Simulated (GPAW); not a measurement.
# Cr2N(OH)2 MXene monolayer in an electric field

Aim: the dipole that a field along the normal induces in Cr2N(OH)2 MXene monolayer.

Method: GPAW, PAW setups; layer in a repeated cell with vacuum, relaxation of atoms and in-plane cell, in the first sound run; inputs show where later runs differ, in GPAW 26.7.0.

**1. Starting point**

The cell holds 7 atoms: 2 H, 2 O, 2 Cr and 1 N. Its edges and angles: a = 2.764 Å, b = 2.764 Å, c = 22.244 Å, α = 90.0°, β = 90.0°, γ = 120.0°. Vacuum lies along c.

**2. Relaxation**

Forces are removed first; all later runs use this geometry.

Contents of run.py:

```python
import json
import numpy as np
from ase import Atoms
from ase.filters import FrechetCellFilter
from ase.optimize import BFGS
from gpaw import GPAW, PW

slab = Atoms(
    ['H', 'O', 'Cr', 'N', 'Cr', 'O', 'H'],
    positions=[
        [-0.00000, 1.59607, 8.00000],
        [-0.00000, 1.59607, 8.98000],
        [1.38224, 0.79804, 10.03094],
        [0.00000, 0.00000, 11.12173],
        [-0.00000, 1.59607, 12.21252],
        [1.38224, 0.79804, 13.26346],
        [1.38224, 0.79804, 14.24346]],
    cell=[[2.76448, 0.0, 0.0], [-1.38224, 2.39411, 0.0], [0.0, 0.0, 22.2435]],
    pbc=[True, True, True],
    magmoms=[0.0, 0.0, 2.0, 0.0, 2.0, 0.0, 0.0])

slab.calc = GPAW(mode=PW(600), xc='PBE', kpts={'size': (12, 12, 1), 'gamma': True},
                 occupations={'name': 'fermi-dirac', 'width': 0.05}, nbands='160%',
                 convergence={'density': 1e-05}, maxiter=200,
                 symmetry={'tolerance': 1e-3}, txt='slab.txt')
result = {}
# The in-plane cell is free; stress needs a cell that repeats along all three vectors
path = []
opt = BFGS(FrechetCellFilter(slab, mask=[1, 1, 0, 0, 0, 1]), maxstep=0.2)
opt.attach(lambda: path.append((slab.get_potential_energy(), slab.positions.tolist(), slab.get_forces().tolist())))
result['relaxed'] = bool(opt.run(fmax=0.02, steps=45))
result['path'] = path
result['cell'] = slab.cell.tolist()
print('in-plane lattice', slab.cell.cellpar().round(4)[[0, 1, 5]])
energy = slab.get_potential_energy()
fermi = slab.calc.get_fermi_level()
v = slab.calc.get_electrostatic_potential().mean((0, 1)) - fermi
n = slab.calc.get_pseudo_density().mean((0, 1))
L = slab.cell[2, 2]
z = np.arange(len(v)) * L / len(v)
low, high = slab.positions[:, 2].min(), slab.positions[:, 2].max()
below, above = np.interp([low - 5.8, high + 5.8], z, v)
slopes = [np.interp(x, z, np.gradient(v, z)) for x in (low - 5.8, high + 5.8)]
eps = np.array([[slab.calc.get_eigenvalues(k, s) for k in range(len(slab.calc.get_ibz_k_points()))]
                for s in range(slab.calc.get_number_of_spins())]) - fermi
top, bottom = eps[eps < 0].max(), eps[eps > 0].min()
dipole = slab.get_dipole_moment()[2]
print(f'energy {energy:.4f} eV, Fermi level {fermi:.4f} eV, dipole {dipole:.5f} e A')
print(f'potential 5.8 A off the faces, from the Fermi level: lower {below:.4f} eV, upper {above:.4f} eV')
print(f'slope of the potential there: lower {slopes[0]:.5f}, upper {slopes[1]:.5f} eV/A')
print(f'nearest levels on the mesh: {top:.4f} and {bottom:.4f} eV')
print('magnetic moment', round(slab.get_magnetic_moment(), 3))
result.update(energy=energy, fermi=fermi, dipole=dipole, below=below, above=above, slopes=slopes, edges=[top, bottom],
              z=z.tolist(), v=v.tolist(), n=n.tolist(), positions=slab.positions.tolist(),
              forces=slab.get_forces(apply_constraint=False).tolist(), moments=slab.get_magnetic_moments().tolist())
json.dump(result, open('result.json', 'w'))
```

Started as:

```sh
> OMP_NUM_THREADS=1 OPENBLAS_NUM_THREADS=1 python run.py
```

The log of the run:

```text
Step          Energy          fmax
BFGS:    0      -47.898060        3.332646
BFGS:    1      -48.292846        2.273032
BFGS:    2      -48.892684        1.771439
BFGS:    3      -49.442340        1.871596
BFGS:    4      -49.728953        1.337274
BFGS:    5      -49.823465        0.606757
BFGS:    6      -49.849004        0.206923
BFGS:    7      -49.853761        0.125006
BFGS:    8      -49.855444        0.143842
BFGS:    9      -49.867740        0.206922
BFGS:   10      -49.889957        0.198322
BFGS:   11      -49.916834        0.157477
BFGS:   12      -49.943915        0.049936
BFGS:   13      -49.947006        0.006424
in-plane lattice [  2.9729   2.9729 120.    ]
energy -49.9354 eV, Fermi level 1.4508 eV, dipole -0.00031 e A
potential 5.8 A off the faces, from the Fermi level: lower 2.0851 eV, upper 2.0875 eV
slope of the potential there: lower -0.00306, upper 0.00188 eV/A
nearest levels on the mesh: -0.0238 and 0.0232 eV
magnetic moment 5.56
```

The job ended after 43 min (1 thread of Arm Neoverse V1, shared host; peak memory 0.77 GiB).

This step gave:

```
dipole along the normal                    : -3.09e-4 e·Å
levels nearest the Fermi level on the mesh : -0.02382, 0.02320 eV from the Fermi level
site moments                               : 0.004034, 0.01833, 2.542, -0.01900, 2.542, 0.01833, 0.004034 μB
sum of the site moments                    : 5.110 μB
```

The electrostatic potential energy of an electron (without an applied field's), less the Fermi level, planar mean oscillates, so the rows of the table below give means over windows of 1.41 Å about each position, cut where the curve ends. Its maxima inside the range that stand out by 2 % of the span (Å: eV): 8.1: -0.405, 9.3: -6.64, 10.7: -7.58, 11.6: -7.58, 13.0: -6.63, 14.1: -0.396. Its minima: 7.8: -1.50, 8.8: -11.6, 10.0: -17.7, 11.1: -14.4, 12.3: -17.7, 13.4: -11.6, 14.5: -1.50.

The electrostatic potential energy of an electron (without an applied field's), less the Fermi level, planar mean by z; means over each step:

z (Å), electrostatic potential energy of an electron (without an applied field's), less the Fermi level, planar mean (eV) and a bar from the least value:
```
     0.70        2.1 ##############################
     2.11        2.1 ##############################
     3.52        2.1 ##############################
     4.93        2.0 ##############################
     6.34        1.6 #############################
     7.75       -0.6 ########################
     9.16       -9.8 ######
    10.57      -12.4 
    11.98      -12.6 
    13.39       -6.9 ############
    14.80        0.0 ##########################
    16.21        1.7 #############################
    17.62        2.0 ##############################
    19.03        2.1 ##############################
    20.44        2.1 ##############################
    21.85        2.1 ##############################
```

The pseudo valence density, planar mean oscillates, so the rows of the table below give means over windows of 1.15 Å about each position, cut where the curve ends. Its maxima inside the range that stand out by 2 % of the span (Å: e/Å³): 8.8: 1.00, 10.1: 0.625, 11.1: 0.775, 12.2: 0.625, 13.4: 1.00. Its minima: 9.5: 0.458, 10.4: 0.515, 11.8: 0.515, 12.7: 0.458.

Pseudo valence density, planar mean against z; means over each step:

z (Å), pseudo valence density, planar mean (e/Å³) and a bar:
```
     2.88       0.00 
     4.02       0.00 
     5.17       0.00 
     6.33       0.00 
     7.47       0.09 ####
     8.62       0.68 ############################
     9.77       0.55 #######################
    10.92       0.68 ############################
    12.07       0.57 ########################
    13.22       0.72 ##############################
    14.37       0.21 #########
    15.52       0.01 
    16.67       0.00 
    17.82       0.00 
    18.97       0.00
```

Site moment by atom:

```csv
atom,site moment (μB)
H1,0.00
O2,0.02
Cr3,2.54
N4,-0.02
Cr5,2.54
O6,0.02
H7,0.00
```

The relaxation lowered the energy of the cell by 2.06 eV (energies extrapolated to zero smearing; the optimiser's log prints free energies). The largest force left on a free atom is 0.0064 eV/Å.

**3. Plane waves, PBE**

The work function is the vacuum plateau of the electrostatic potential less the Fermi level; a dipole layer lets the two faces have plateaus of their own.

This step: GPAW, PAW setups; slab in vacuum (GPAW 26.7.0).

The cell differs from the one that the last finished run ended in (c 22.244 → 22.593 Å).

Contents of run.py:

```python
import json
import numpy as np
from ase import Atoms
from gpaw import GPAW, PW

slab = Atoms(
    ['H', 'O', 'Cr', 'N', 'Cr', 'O', 'H'],
    positions=[
        [-0.00000, 1.71641, 8.00000],
        [0.00000, 1.71641, 8.97563],
        [1.48646, 0.85821, 10.14681],
        [0.00000, -0.00000, 11.29657],
        [-0.00000, 1.71641, 12.44633],
        [1.48646, 0.85821, 13.61750],
        [1.48646, 0.85821, 14.59314]],
    cell=[[2.97292, -0.0, 0.0], [-1.48646, 2.57462, 0.0], [0.0, 0.0, 22.5931]],
    pbc=[True, True, False],
    magmoms=[0.0, 0.0, 2.0, 0.0, 2.0, 0.0, 0.0])

slab.calc = GPAW(mode=PW(500), xc='PBE', kpts={'size': (12, 12, 1), 'gamma': True},
                 occupations={'name': 'fermi-dirac', 'width': 0.05}, nbands='160%',
                 convergence={'density': 1e-05}, maxiter=200,
                 poissonsolver={'dipolelayer': 'xy'},
                 symmetry={'tolerance': 1e-3}, txt='slab.txt')
result = {}
energy = slab.get_potential_energy()
fermi = slab.calc.get_fermi_level()
v = slab.calc.get_electrostatic_potential().mean((0, 1)) - fermi
n = slab.calc.get_pseudo_density().mean((0, 1))
L = slab.cell[2, 2]
z = np.arange(len(v)) * L / len(v)
low, high = slab.positions[:, 2].min(), slab.positions[:, 2].max()
below, above = np.interp([low - 5.8, high + 5.8], z, v)
slopes = [np.interp(x, z, np.gradient(v, z)) for x in (low - 5.8, high + 5.8)]
eps = np.array([[slab.calc.get_eigenvalues(k, s) for k in range(len(slab.calc.get_ibz_k_points()))]
                for s in range(slab.calc.get_number_of_spins())]) - fermi
top, bottom = eps[eps < 0].max(), eps[eps > 0].min()
dipole = slab.get_dipole_moment()[2]
print(f'energy {energy:.4f} eV, Fermi level {fermi:.4f} eV, dipole {dipole:.5f} e A')
print(f'potential 5.8 A off the faces, from the Fermi level: lower {below:.4f} eV, upper {above:.4f} eV')
print(f'slope of the potential there: lower {slopes[0]:.5f}, upper {slopes[1]:.5f} eV/A')
print(f'nearest levels on the mesh: {top:.4f} and {bottom:.4f} eV')
print('magnetic moment', round(slab.get_magnetic_moment(), 3))
result.update(energy=energy, fermi=fermi, dipole=dipole, below=below, above=above, slopes=slopes, edges=[top, bottom],
              z=z.tolist(), v=v.tolist(), n=n.tolist(), positions=slab.positions.tolist(),
              forces=slab.get_forces(apply_constraint=False).tolist(), moments=slab.get_magnetic_moments().tolist())
json.dump(result, open('result.json', 'w'))
```

The log of the run:

```text
energy -48.8001 eV, Fermi level 1.3990 eV, dipole 0.00081 e A
potential 5.8 A off the faces, from the Fermi level: lower 2.0905 eV, upper 2.0786 eV
slope of the potential there: lower -0.00335, upper 0.00335 eV/A
nearest levels on the mesh: -0.0222 and 0.0206 eV
magnetic moment 5.557
```

Run time: 2 min. Hardware: 1 thread; peak memory 0.31 GiB.

Numbers from this step:

* dipole along the normal: 8.07e-4 e·Å
* levels nearest the Fermi level on the mesh: -0.02220, 0.02058 eV from the Fermi level
* upper work function: 2.079 eV
* lower work function: 2.090 eV
* site moments: 0.004050, 0.01823, 2.541, -0.01958, 2.541, 0.01823, 0.004050 μB
* sum of the site moments: 5.107 μB

The electrostatic potential energy of an electron (without an applied field's), less the Fermi level, planar mean oscillates, so the rows of the table below give means over windows of 1.41 Å about each position, cut where the curve ends. Its maxima inside the range that stand out by 2 % of the span (Å: eV): 8.3: -0.406, 9.4: -6.58, 10.8: -7.60, 11.8: -7.60, 13.2: -6.59, 14.3: -0.417. Its minima: 8.0: -1.53, 9.0: -11.4, 10.2: -17.7, 11.3: -14.4, 12.4: -17.7, 13.6: -11.4, 14.6: -1.54.

Electrostatic potential energy of an electron (without an applied field's), less the Fermi level, planar mean against z; means over each step:

z (Å), electrostatic potential energy of an electron (without an applied field's), less the Fermi level, planar mean (eV) and a bar from the least value:
```
     0.70        2.1 ##############################
     2.11        2.1 ##############################
     3.52        2.1 ##############################
     4.93        2.0 ##############################
     6.34        1.7 #############################
     7.75       -0.2 #########################
     9.16       -8.1 #########
    10.57      -12.7 
    11.98      -12.7 
    13.39       -8.4 #########
    14.80       -0.3 #########################
    16.21        1.6 #############################
    17.62        2.0 ##############################
    19.03        2.1 ##############################
    20.44        2.1 ##############################
    21.85        2.1 ##############################
```

The pseudo valence density, planar mean oscillates, so the rows of the table below give means over windows of 1.13 Å about each position, cut where the curve ends. Its maxima inside the range that stand out by 2 % of the span (Å: e/Å³): 9.0: 0.996, 10.2: 0.636, 11.3: 0.771, 12.4: 0.636, 13.6: 0.996. Its minima: 9.6: 0.474, 10.5: 0.517, 12.0: 0.517, 13.0: 0.474.

The pseudo valence density, planar mean by z; means over each step:

```csv
z (Å),"pseudo valence density, planar mean (e/Å³)"
2.82,4.1e-5
3.95,1.8e-4
5.08,7.1e-4
6.21,0.00282
7.34,0.0389
8.47,0.495
9.60,0.630
10.73,0.626
11.86,0.625
12.99,0.632
14.12,0.490
15.25,0.0382
16.38,0.00279
17.52,7.1e-4
18.64,1.8e-4
19.77,4.1e-5
```

Force by atom:

```
atom  x (eV/Å)  y (eV/Å)  z (eV/Å)   size
  H1     0.000     0.000    -0.100  0.100
  O2     0.000     0.000     0.084  0.084
 Cr3     0.000     0.000    -0.010  0.010
  N4     0.000     0.000     0.000  0.000
 Cr5     0.000     0.000     0.010  0.010
  O6     0.000     0.000    -0.084  0.084
  H7     0.000     0.000     0.100  0.100
```

The potential is flat to 0.003 eV/Å where it is read, so the vacuum is wide enough.

**4. In a field**

A uniform field along the normal polarises the slab; the atoms stay fixed, so this is the electronic response alone.

Changes to run.py since step 3:

```diff
@@ -4,2 +4,3 @@
 from gpaw import GPAW, PW
+from gpaw.external import ConstantElectricField
 
@@ -23,2 +24,3 @@
                  poissonsolver={'dipolelayer': 'xy'},
+                 external=ConstantElectricField(-0.2, [0, 0, 1]),
                  symmetry={'tolerance': 1e-3}, txt='slab.txt')
```

The log of the run:

```text
gpaw.KohnShamConvergenceError: Did not converge!  See text output for help.
```

Wall time 64 min (1 thread); peak memory 0.61 GiB.

The run stopped without converging, so none of its numbers is a property of the system.

**5. Field on**

Changes to run.py since step 4:

```diff
@@ -24,3 +24,3 @@
                  poissonsolver={'dipolelayer': 'xy'},
-                 external=ConstantElectricField(-0.2, [0, 0, 1]),
+                 external=ConstantElectricField(-0.1, [0, 0, 1]),
                  symmetry={'tolerance': 1e-3}, txt='slab.txt')
```

The log of the run:

```text
energy -48.8022 eV, Fermi level 1.3920 eV, dipole -0.05344 e A
potential 5.8 A off the faces, from the Fermi level: lower 1.4683 eV, upper 2.7301 eV
slope of the potential there: lower -0.00252, upper 0.00500 eV/A
nearest levels on the mesh: -0.0217 and 0.0205 eV
magnetic moment 5.556
```

Elapsed: 14 min, on 1 thread; peak memory 0.65 GiB.

This step gave:

- dipole along the normal: -0.05344 e·Å
- levels nearest the Fermi level on the mesh: -0.02169, 0.02050 eV from the Fermi level
- site moments: 0.004084, 0.01835, 2.540, -0.01955, 2.541, 0.01807, 0.004005 μB
- potential below the slab, the applied field's own ramp left out: 1.468 eV from the Fermi level
- potential above the slab, the applied field's own ramp left out: 2.730 eV from the Fermi level

The electrostatic potential energy of an electron (without an applied field's), less the Fermi level, planar mean oscillates, so the rows of the table below give means over windows of 1.41 Å about each position, cut where the curve ends. Its maxima inside the range that stand out by 2 % of the span (Å: eV): 8.3: -0.735, 9.4: -6.78, 10.8: -7.65, 11.8: -7.55, 13.2: -6.39, 14.3: -0.0884, 22.0: 2.73. Its minima: 8.0: -1.90, 9.0: -11.7, 10.2: -17.8, 11.3: -14.4, 12.4: -17.5, 13.6: -11.2, 14.6: -1.18.

The electrostatic potential energy of an electron (without an applied field's), less the Fermi level, planar mean by z; means over each step:

z (Å), electrostatic potential energy of an electron (without an applied field's), less the Fermi level, planar mean (eV) and a bar from the least value:
```
     0.70        1.6 ############################
     2.11        1.5 ############################
     3.52        1.5 ############################
     4.93        1.4 ###########################
     6.34        1.1 ###########################
     7.75       -0.6 ########################
     9.16       -8.3 #########
    10.57      -12.7 
    11.98      -12.6 
    13.39       -8.2 #########
    14.80        0.1 #########################
    16.21        2.2 #############################
    17.62        2.6 ##############################
    19.03        2.7 ##############################
    20.44        2.7 ##############################
    21.85        2.7 ##############################
```

Force by atom:

```
atom  x (eV/Å)  y (eV/Å)  z (eV/Å)   size
  H1     0.000     0.000    -0.087  0.087
  O2    -0.001    -0.002     0.056  0.056
 Cr3     0.000     0.001     0.009  0.009
  N4     0.000     0.000    -0.011  0.011
 Cr5     0.000    -0.001     0.029  0.029
  O6     0.001     0.002    -0.110  0.110
  H7     0.000     0.000     0.112  0.112
```

The dipole is now -0.0534 e Å, against 8.1e-4 in the run without a field.

**6. Field on**

Changes to run.py since step 5:

```diff
@@ -24,3 +24,3 @@
                  poissonsolver={'dipolelayer': 'xy'},
-                 external=ConstantElectricField(-0.1, [0, 0, 1]),
+                 external=ConstantElectricField(-0.05, [0, 0, 1]),
                  symmetry={'tolerance': 1e-3}, txt='slab.txt')
```

The log of the run:

```text
energy -48.8002 eV, Fermi level 1.3972 eV, dipole -0.02668 e A
potential 5.8 A off the faces, from the Fermi level: lower 1.7732 eV, upper 2.4033 eV
slope of the potential there: lower -0.00284, upper 0.00404 eV/A
nearest levels on the mesh: -0.0221 and 0.0206 eV
magnetic moment 5.557
```

Run time: 13 min. Hardware: 1 thread; peak memory 0.65 GiB.

The electrostatic potential energy of an electron (without an applied field's), less the Fermi level, planar mean oscillates, so the rows of the table below give means over windows of 1.41 Å about each position, cut where the curve ends. Its maxima inside the range that stand out by 2 % of the span (Å: eV): 8.3: -0.573, 9.4: -6.68, 10.8: -7.62, 11.8: -7.58, 13.2: -6.49, 14.3: -0.250. Its minima: 8.0: -1.72, 9.0: -11.5, 10.2: -17.7, 11.3: -14.4, 12.4: -17.6, 13.6: -11.3, 14.6: -1.36.

The electrostatic potential energy of an electron (without an applied field's), less the Fermi level, planar mean by z; means over each step:

z (Å), electrostatic potential energy of an electron (without an applied field's), less the Fermi level, planar mean (eV) and a bar from the least value:
```
     0.70        1.8 #############################
     2.11        1.8 #############################
     3.52        1.8 #############################
     4.93        1.7 #############################
     6.34        1.4 ############################
     7.75       -0.4 ########################
     9.16       -8.2 #########
    10.57      -12.7 
    11.98      -12.6 
    13.39       -8.3 #########
    14.80       -0.1 #########################
    16.21        1.9 #############################
    17.62        2.3 ##############################
    19.03        2.4 ##############################
    20.44        2.4 ##############################
    21.85        2.4 ##############################
```

**7. In a field**

Changes to run.py since step 6:

```diff
@@ -24,3 +24,3 @@
                  poissonsolver={'dipolelayer': 'xy'},
-                 external=ConstantElectricField(-0.05, [0, 0, 1]),
+                 external=ConstantElectricField(0.05, [0, 0, 1]),
                  symmetry={'tolerance': 1e-3}, txt='slab.txt')
```

The log of the run:

```text
energy -48.8002 eV, Fermi level 1.3973 eV, dipole 0.02669 e A
potential 5.8 A off the faces, from the Fermi level: lower 2.4033 eV, upper 1.7730 eV
slope of the potential there: lower -0.00403, upper 0.00285 eV/A
nearest levels on the mesh: -0.0221 and 0.0206 eV
magnetic moment 5.557
```

Elapsed: 13 min, on 1 thread; peak memory 0.65 GiB.

[end of part 1 of 2]

[Logs are printed without paths, hosts, clocks, repeated set-up lines and the standing remarks that a program may print on its own settings, such as how far it seeks lower states.]

[Hosts, paths, dates, database ids (printed as entryN), source tags and the programs' standing remarks are cut or masked in the printed files.]
